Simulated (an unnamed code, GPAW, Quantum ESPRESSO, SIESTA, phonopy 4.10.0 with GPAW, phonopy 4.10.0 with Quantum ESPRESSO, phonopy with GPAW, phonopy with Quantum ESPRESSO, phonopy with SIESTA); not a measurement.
# RbH3Pb (Pm-3m): modes at Γ in several programs

Aim: the zone-centre modes of RbH3Pb (Pm-3m) from the forces on displaced atoms, in more than one program.

Program: Quantum ESPRESSO 7.5. Level of theory: DFT LDA, plane waves, GBRV ultrasoft pseudopotentials (first level). Results are calculated unless marked as measured.

Most raw output is cut from this account.

The structure was built from a prototype and need not be the compound's stable phase.

## 1. Starting point

Symmetry: Pm-3m, No. 221, cubic system. Conventional cell: a = 4.978 Å, b = 4.978 Å, c = 4.978 Å, α = 90.00°, β = 90.00°, γ = 90.00°. Nearest to Rb lie 12 H at 3.52 Å. Pb has 6 H at 2.49 Å nearest. H has 2 Pb at 2.49 Å nearest. Farther neighbours are not listed.

## 2. A probe with smearing

A cheap run with smearing and empty bands tells whether the crystal has a gap, which sets the smearing width and the k meshes later on.

This step: DFT LDA, scalar-relativistic, plane waves, PAW; PAW set soft_1 (unnamed code).

input.yaml

```yaml
crystal:
  lattice:
    - [4.9784, 0.0, 0.0]
    - [0.0, 4.9784, 0.0]
    - [0.0, 0.0, 4.9784]
  atoms:
    - { symbol: Rb, position: [0.0, 0.0, 0.0] }
    - { symbol: Pb, position: [0.5, 0.5, 0.5] }
    - { symbol: H, position: [0.5, 0.5, 0.0] }
    - { symbol: H, position: [0.5, 0.0, 0.5] }
    - { symbol: H, position: [0.0, 0.5, 0.5] }
kpoints:
  mp_grid: { grid: [4, 4, 4] }
hamiltonian:
  xc: lda
  pseudopotentials: { kind: paw, paw: { folder: soft_1 }, xc_functional: pbe }
scf:
  occupations: { method: gaussian, width: 0.1 }
output:
  forces: true
  stress: true
  eigenvalues: true
```

The run is started by

```sh
> dft run input.yaml --threads 2 --pin off --max-ram 5120MiB --backend cpu --events-out ev --progress --plain --runs-dir out
```

Wall time 1.4 s (2 threads of Arm Neoverse V2, shared host); peak memory 0.31 GiB; 2.1 s of CPU time.

Numbers from this step:

* pressure: -4.726 GPa
* gap on the k-mesh: 0.8570 eV
* volume per atom: 24.68 Å³

A gap of 0.86 eV opens on this mesh, so the crystal is taken as an insulator; the start stands at -4.7 GPa.

## 3. The level's own cell, Quantum ESPRESSO LDA

A level has its own equilibrium cell, which is sought here; levels that aren't relaxed below take the first one's cell. Plane waves with GBRV ultrasoft potentials: the basis doesn't move with the atoms and converges with the cutoff.

This step: DFT LDA, plane waves, GBRV ultrasoft pseudopotentials (Quantum ESPRESSO 7.5).

relax.py

```python
import os
import numpy as np
from ase.io import read, write
from ase.calculators.espresso import Espresso, EspressoProfile
from ase.constraints import FixSymmetry
from ase.optimize import BFGS
from ase.filters import FrechetCellFilter

def calculator(label):
    return Espresso(profile=EspressoProfile(command='mpirun -n 2 pw.x -nk 2', pseudo_dir=os.path.abspath('pseudo')), directory=label,
                    pseudopotentials={'Rb': 'Rb.upf', 'Pb': 'Pb.upf', 'H': 'H.upf'}, kpts=(6, 6, 6),
                    input_data=dict(ecutwfc=54.0, ecutrho=324.0, occupations='smearing', smearing='gaussian', degauss=0.002, conv_thr=1e-10,
                                    mixing_beta=0.7, electron_maxstep=200, tprnfor=True, tstress=True))

atoms = read('POSCAR')
atoms.set_constraint(FixSymmetry(atoms, symprec=1e-3))
atoms.calc = calculator('relax')
opt = BFGS(FrechetCellFilter(atoms), trajectory='relax.traj')
if not opt.run(fmax=0.002, steps=80):
    raise RuntimeError('relaxation not converged')
print('cell', atoms.cell.cellpar().round(4), 'volume per atom', round(atoms.get_volume() / len(atoms), 4))
```

POSCAR

```
Rb Pb H 
 1.0000000000000000
     4.9783999999999997    0.0000000000000000    0.0000000000000000
     0.0000000000000000    4.9783999999999997    0.0000000000000000
     0.0000000000000000    0.0000000000000000    4.9783999999999997
 Rb  Pb  H  
   1   1   3
Direct
  0.0000000000000000  0.0000000000000000  0.0000000000000000
  0.5000000000000000  0.5000000000000000  0.5000000000000000
  0.5000000000000000  0.5000000000000000  0.0000000000000000
  0.5000000000000000  0.0000000000000000  0.5000000000000000
  0.0000000000000000  0.5000000000000000  0.5000000000000000
```

The run is started by

```sh
> python relax.py
```

Step by step:

```csv
step,energy less that of the first step (eV),volume (Å³)
1,0.0000,123.39
2,-0.0271,122.55
3,-0.4300,108.69
4,-0.6717,96.40
5,-0.7294,87.51
6,-0.7298,88.19
7,-0.7298,88.06
```

```
conventional cell, symmetrised  before  after   change
                         a (Å)   4.978  4.449  -10.6 %
                         b (Å)   4.978  4.449  -10.6 %
                         c (Å)   4.978  4.449  -10.6 %
              volume (Å³/atom)   24.68  17.61  -28.6 %
```

The relaxed structure:

```
Rb Pb H
1.0
     4.44899    0.00000    0.00000
     0.00000    4.44899    0.00000
     0.00000    0.00000    4.44899
Rb Pb H
1 1 3
Direct
  0.00000 0.00000 0.00000
  0.50000 0.50000 0.50000
  0.50000 0.50000 0.00000
  0.50000 0.00000 0.50000
  0.00000 0.50000 0.50000
```

Numbers from this step:

```yaml
volume_per_atom: 17.61 Å³
```

The cutoff is raised for this step, since the stress converges more slowly than the forces and a low one would shrink the cell.

## 4. Displaced cells, Quantum ESPRESSO LDA (own cell)

At the zone centre all cells move alike, so single atoms of the unit cell are moved, by 0.03 Å along the few directions that symmetry leaves unlike.

forces.py

```python
import os
import numpy as np
from ase.io import read, write
from ase.calculators.espresso import Espresso, EspressoProfile
from glob import glob

def calculator(label):
    return Espresso(profile=EspressoProfile(command='mpirun -n 2 pw.x -nk 2', pseudo_dir=os.path.abspath('pseudo')), directory=label,
                    pseudopotentials={'Rb': 'Rb.upf', 'Pb': 'Pb.upf', 'H': 'H.upf'}, kpts=(6, 6, 6),
                    input_data=dict(ecutwfc=40.0, ecutrho=240.0, occupations='smearing', smearing='gaussian', degauss=0.002, conv_thr=1e-10,
                                    mixing_beta=0.7, electron_maxstep=200, tprnfor=True, tstress=False))

forces = []
for name in sorted(glob('POSCAR-*')):
    atoms = read(name, format='vasp')
    atoms.calc = calculator(name.replace('POSCAR', 'disp'))
    forces.append(atoms.get_forces())
    print(name, 'energy', round(atoms.get_potential_energy(), 6), 'eV  largest force', round(float(abs(forces[-1]).max()), 5), 'eV/A', flush=True)
np.save('forces.npy', np.array(forces))
```

POSCAR

```
Rb Pb H 
 1.0000000000000000
     4.4489872999999971    0.0000000000000000    0.0000000000000000
     0.0000000000000000    4.4489872999999971    0.0000000000000000
     0.0000000000000000    0.0000000000000000    4.4489872999999971
 Rb  Pb  H  
   1   1   3
Direct
  0.0000000000000000  0.0000000000000000  0.0000000000000000
  0.5000000000000000  0.5000000000000000  0.5000000000000000
  0.5000000000000000  0.5000000000000000  0.0000000000000000
  0.5000000000000000  0.0000000000000000  0.5000000000000000
  0.0000000000000000  0.5000000000000000  0.5000000000000000
```

displace.py

```python
import phonopy
from phonopy.interface.calculator import read_crystal_structure, write_supercells_with_displacements

cell, info = read_crystal_structure('POSCAR', interface_mode='vasp')
ph = phonopy.Phonopy(cell, supercell_matrix=[1, 1, 1], primitive_matrix='P')
ph.generate_displacements(distance=0.03)
write_supercells_with_displacements('vasp', ph.supercell, ph.supercells_with_displacements)
ph.save('phonopy_disp.yaml')
print(len(ph.supercells_with_displacements), 'displaced supercells of', len(ph.supercell), 'atoms')
```

The run is started by

```sh
> python displace.py
> python forces.py
```

Hardware: 2 MPI ranks.

The largest force components lie between 0.037 and 0.11 eV/Å. The forces are taken at 40 Ry, well under the cutoff of the relaxation, so they carry a larger basis error.

## 5. From forces to phonons, Quantum ESPRESSO LDA (own cell)

Forces over shifts give the constants, symmetry fills in the rest, and the drift of the forces is removed so that the acoustic modes vanish at Γ.

phonons.py

```python
import numpy as np
import phonopy

ph = phonopy.load('phonopy_disp.yaml', produce_fc=False, is_nac=False)
f = np.load('forces.npy')
ph.forces = f - f.mean(axis=1, keepdims=True)
ph.produce_force_constants()
ph.symmetrize_force_constants()
ph.run_qpoints([[0, 0, 0]])
print('THz', np.round(ph.qpoints.frequencies[0], 3))
ph.set_irreps([0, 0, 0], degeneracy_tolerance=0.05)
ph.show_irreps()
```

The run is started by

```sh
> python phonons.py
```

Worked out from the results:

| Quantity | Value |
| --- | --- |
| highest optical zone-centre mode (no LO-TO term) | 383.1 cm⁻¹ |
| lowest optical zone-centre mode | -1226 cm⁻¹ |

No LO-TO term; unit eigenvectors of the mass-weighted matrix. The modes at Γ (shares of kinetic energy by element, %) (negative means imaginary):

| mode | frequency (cm⁻¹) | symmetry | Rb % | Pb % | H % |
| --- | --- | --- | --- | --- | --- |
| 1 | -1225.6 | T1u | 0 | 0 | 100 |
| 2 | -1225.6 | T1u | 0 | 0 | 100 |
| 3 | -1225.6 | T1u | 0 | 0 | 100 |
| 4 | -235.3 | T2u | 0 | 0 | 100 |
| 5 | -235.3 | T2u | 0 | 0 | 100 |
| 6 | -235.3 | T2u | 0 | 0 | 100 |
| 7 | 0.0 | T1u | 29 | 70 | 1 |
| 8 | 0.0 | T1u | 29 | 70 | 1 |
| 9 | 0.0 | T1u | 29 | 70 | 1 |
| 10 | 61.4 | T1u | 71 | 29 | 0 |
| 11 | 61.4 | T1u | 71 | 29 | 0 |
| 12 | 61.4 | T1u | 71 | 29 | 0 |
| 13 | 383.1 | T1u | 0 | 1 | 99 |
| 14 | 383.1 | T1u | 0 | 1 | 99 |
| 15 | 383.1 | T1u | 0 | 1 | 99 |

Displacements in mode 1 (-1225.6 cm⁻¹), the largest set to 1:
```
Rb1  0.00  0.00  0.00
Pb2  0.00  0.00  0.00
H3   0.00  0.00  1.00
H4   0.00  0.01 -0.17
H5   0.00  0.00 -0.17
```

Displacements in mode 10 (61.4 cm⁻¹), the largest set to 1:
```
Rb1  0.03  1.00 -0.07
Pb2 -0.01 -0.41  0.03
H3  -0.01 -0.40  0.01
H4  -0.01 -0.19  0.03
H5  -0.01 -0.40  0.03
```

The lowest optical mode at Γ is imaginary, 1226i cm⁻¹.

## 6. Relaxing the cell, GPAW LDA

A level has its own equilibrium cell, which is sought here; levels that aren't relaxed below take the first one's cell. Plane waves don't move with the atoms and converge with the cutoff; the PAW setups add fixed atomic parts.

This step: DFT LDA, scalar-relativistic, plane waves, GPAW PAW setups (GPAW 26.7.0).

relax.py

```python
import os
import numpy as np
from ase.io import read, write
from gpaw import GPAW, PW, FermiDirac
from ase.constraints import FixSymmetry
from ase.optimize import BFGS
from ase.filters import FrechetCellFilter

def calculator(label):
    return GPAW(mode=PW(850), xc='LDA', kpts={'size': (6, 6, 6), 'gamma': True}, occupations=FermiDirac(0.01),
                convergence={'forces': 1e-4, 'density': 1e-7}, maxiter=200, txt=label + '.txt')

atoms = read('POSCAR')
atoms.set_constraint(FixSymmetry(atoms, symprec=1e-3))
atoms.calc = calculator('relax')
opt = BFGS(FrechetCellFilter(atoms), trajectory='relax.traj')
if not opt.run(fmax=0.002, steps=80):
    raise RuntimeError('relaxation not converged')
print('cell', atoms.cell.cellpar().round(4), 'volume per atom', round(atoms.get_volume() / len(atoms), 4))
```

POSCAR is that of step 4.

The run is started by

```sh
> mpirun -n 2 gpaw python relax.py
```

Little changed from the start: no atom moved by 0.005 Å and no cell edge by 0.1 %.

Worked out from the results:

```yaml
volume_per_atom: 17.58 Å³
```

Its volume is 0.2 % below that of the first level. The cutoff is raised for this step, since the stress converges more slowly than the forces and a low one would shrink the cell.

## 7. Forces on displaced atoms, GPAW LDA (own cell)

forces.py

```python
import os
import numpy as np
from ase.io import read, write
from gpaw import GPAW, PW, FermiDirac
from glob import glob
from ase.parallel import parprint, world

def calculator(label):
    return GPAW(mode=PW(650), xc='LDA', kpts={'size': (6, 6, 6), 'gamma': True}, occupations=FermiDirac(0.01),
                convergence={'forces': 1e-4, 'density': 1e-7}, maxiter=200, txt=label + '.txt')

forces = []
for name in sorted(glob('POSCAR-*')):
    atoms = read(name, format='vasp')
    atoms.calc = calculator(name.replace('POSCAR', 'disp'))
    forces.append(atoms.get_forces())
    parprint(name, 'energy', round(atoms.get_potential_energy(), 6), 'eV  largest force', round(float(abs(forces[-1]).max()), 5), 'eV/A', flush=True)
if world.rank == 0:
    np.save('forces.npy', np.array(forces))
```

POSCAR

```
Rb Pb H 
 1.0000000000000000
     4.4465528999999986    0.0000000000000000    0.0000000000000000
     0.0000000000000000    4.4465528999999986    0.0000000000000000
     0.0000000000000000    0.0000000000000000    4.4465528999999986
 Rb  Pb  H  
   1   1   3
Direct
  0.0000000000000000  0.0000000000000000  0.0000000000000000
  0.4999999999999999  0.4999999999999999  0.4999999999999999
  0.4999999999999999  0.4999999999999999  0.0000000000000000
  0.4999999999999999  0.0000000000000000  0.4999999999999999
  0.0000000000000000  0.4999999999999999  0.4999999999999999
```

displace.py is that of step 4.

The run is started by

```sh
> python displace.py
> mpirun -n 2 gpaw python forces.py
```

Numbers from this step:

```yaml
net_force_left_over_by_displaced_cell: 0, 0, 0 eV/Å
```

The largest force components lie between 0.039 and 0.13 eV/Å. The forces are taken at 650 eV, well under the cutoff of the relaxation, so they carry a larger basis error.

## 8. From forces to phonons, GPAW LDA (own cell)

phonons.py is that of step 5.

The run is started by

```sh
> python phonons.py
```

Numbers from this step:

```
highest optical zone-centre mode (no LO-TO term) : 393.1 cm⁻¹
lowest optical zone-centre mode                  : -1313 cm⁻¹
```

No LO-TO term; unit eigenvectors of the mass-weighted matrix. The modes at Γ (shares of kinetic energy by element, %) (negative means imaginary):

```
mode  frequency (cm⁻¹)  symmetry  Rb %  Pb %  H %
   1           -1312.7       T1u     0     0  100
   2           -1312.7       T1u     0     0  100
   3           -1312.7       T1u     0     0  100
   4            -335.9       T2u     0     0  100
   5            -335.9       T2u     0     0  100
   6            -335.9       T2u     0     0  100
   7               0.0       T1u    29    70    1
   8               0.0       T1u    29    70    1
   9               0.0       T1u    29    70    1
  10              61.8       T1u    71    29    0
  11              61.8       T1u    71    29    0
  12              61.8       T1u    71    29    0
  13             393.1       T1u     0     1   99
  14             393.1       T1u     0     1   99
  15             393.1       T1u     0     1   99
```

The highest optical mode goes from 383 cm⁻¹ in the first level to 393 cm⁻¹, in a cell 0.2 % smaller, which alone would push it that way.

## 9. The two compared: Quantum ESPRESSO LDA GBRV ultrasoft 40 (own cell) and GPAW LDA 650 (own cell)

Both runs label their modes, so like is set beside like.

Worked out from the results:

* root-mean-square difference: 66.71 cm⁻¹
* largest difference: 100.6 cm⁻¹

Optical modes, paired by symmetry label. Frequencies side by side, by row:

| q (reciprocal lattice) | mode | Quantum ESPRESSO LDA GBRV ultrasoft 40 (own cell) (cm⁻¹) | GPAW LDA 650 (own cell) (cm⁻¹) |
| --- | --- | --- | --- |
| 0 0 0 | 1 | -1226 | -1313 |
| 0 0 0 | 2 | -1226 | -1313 |
| 0 0 0 | 3 | -1226 | -1313 |
| 0 0 0 | 4 | -235.3 | -335.9 |
| 0 0 0 | 5 | -235.3 | -335.9 |
| 0 0 0 | 6 | -235.3 | -335.9 |
| 0 0 0 | 10 | 61.43 | 61.78 |
| 0 0 0 | 11 | 61.43 | 61.78 |
| 0 0 0 | 12 | 61.43 | 61.78 |
| 0 0 0 | 13 | 383.1 | 393.1 |
| 0 0 0 | 14 | 383.1 | 393.1 |
| 0 0 0 | 15 | 383.1 | 393.1 |

The largest difference on the solved modes is 100.6 cm⁻¹, 8.2 % of the first level's largest frequency in size, on a mode that goes from 235i to 336i cm⁻¹.

(Continued in part 2 of 2.)

[Host names and launcher messages were left out of these logs when they were recorded.]

[Logs are printed without paths, hosts, clocks, repeated set-up lines and the standing remarks that a program may print on its own settings, such as how far it seeks lower states.]

[Hosts, paths, dates, database ids (printed as entryN), source tags and the programs' standing remarks are cut or masked in the printed files.]
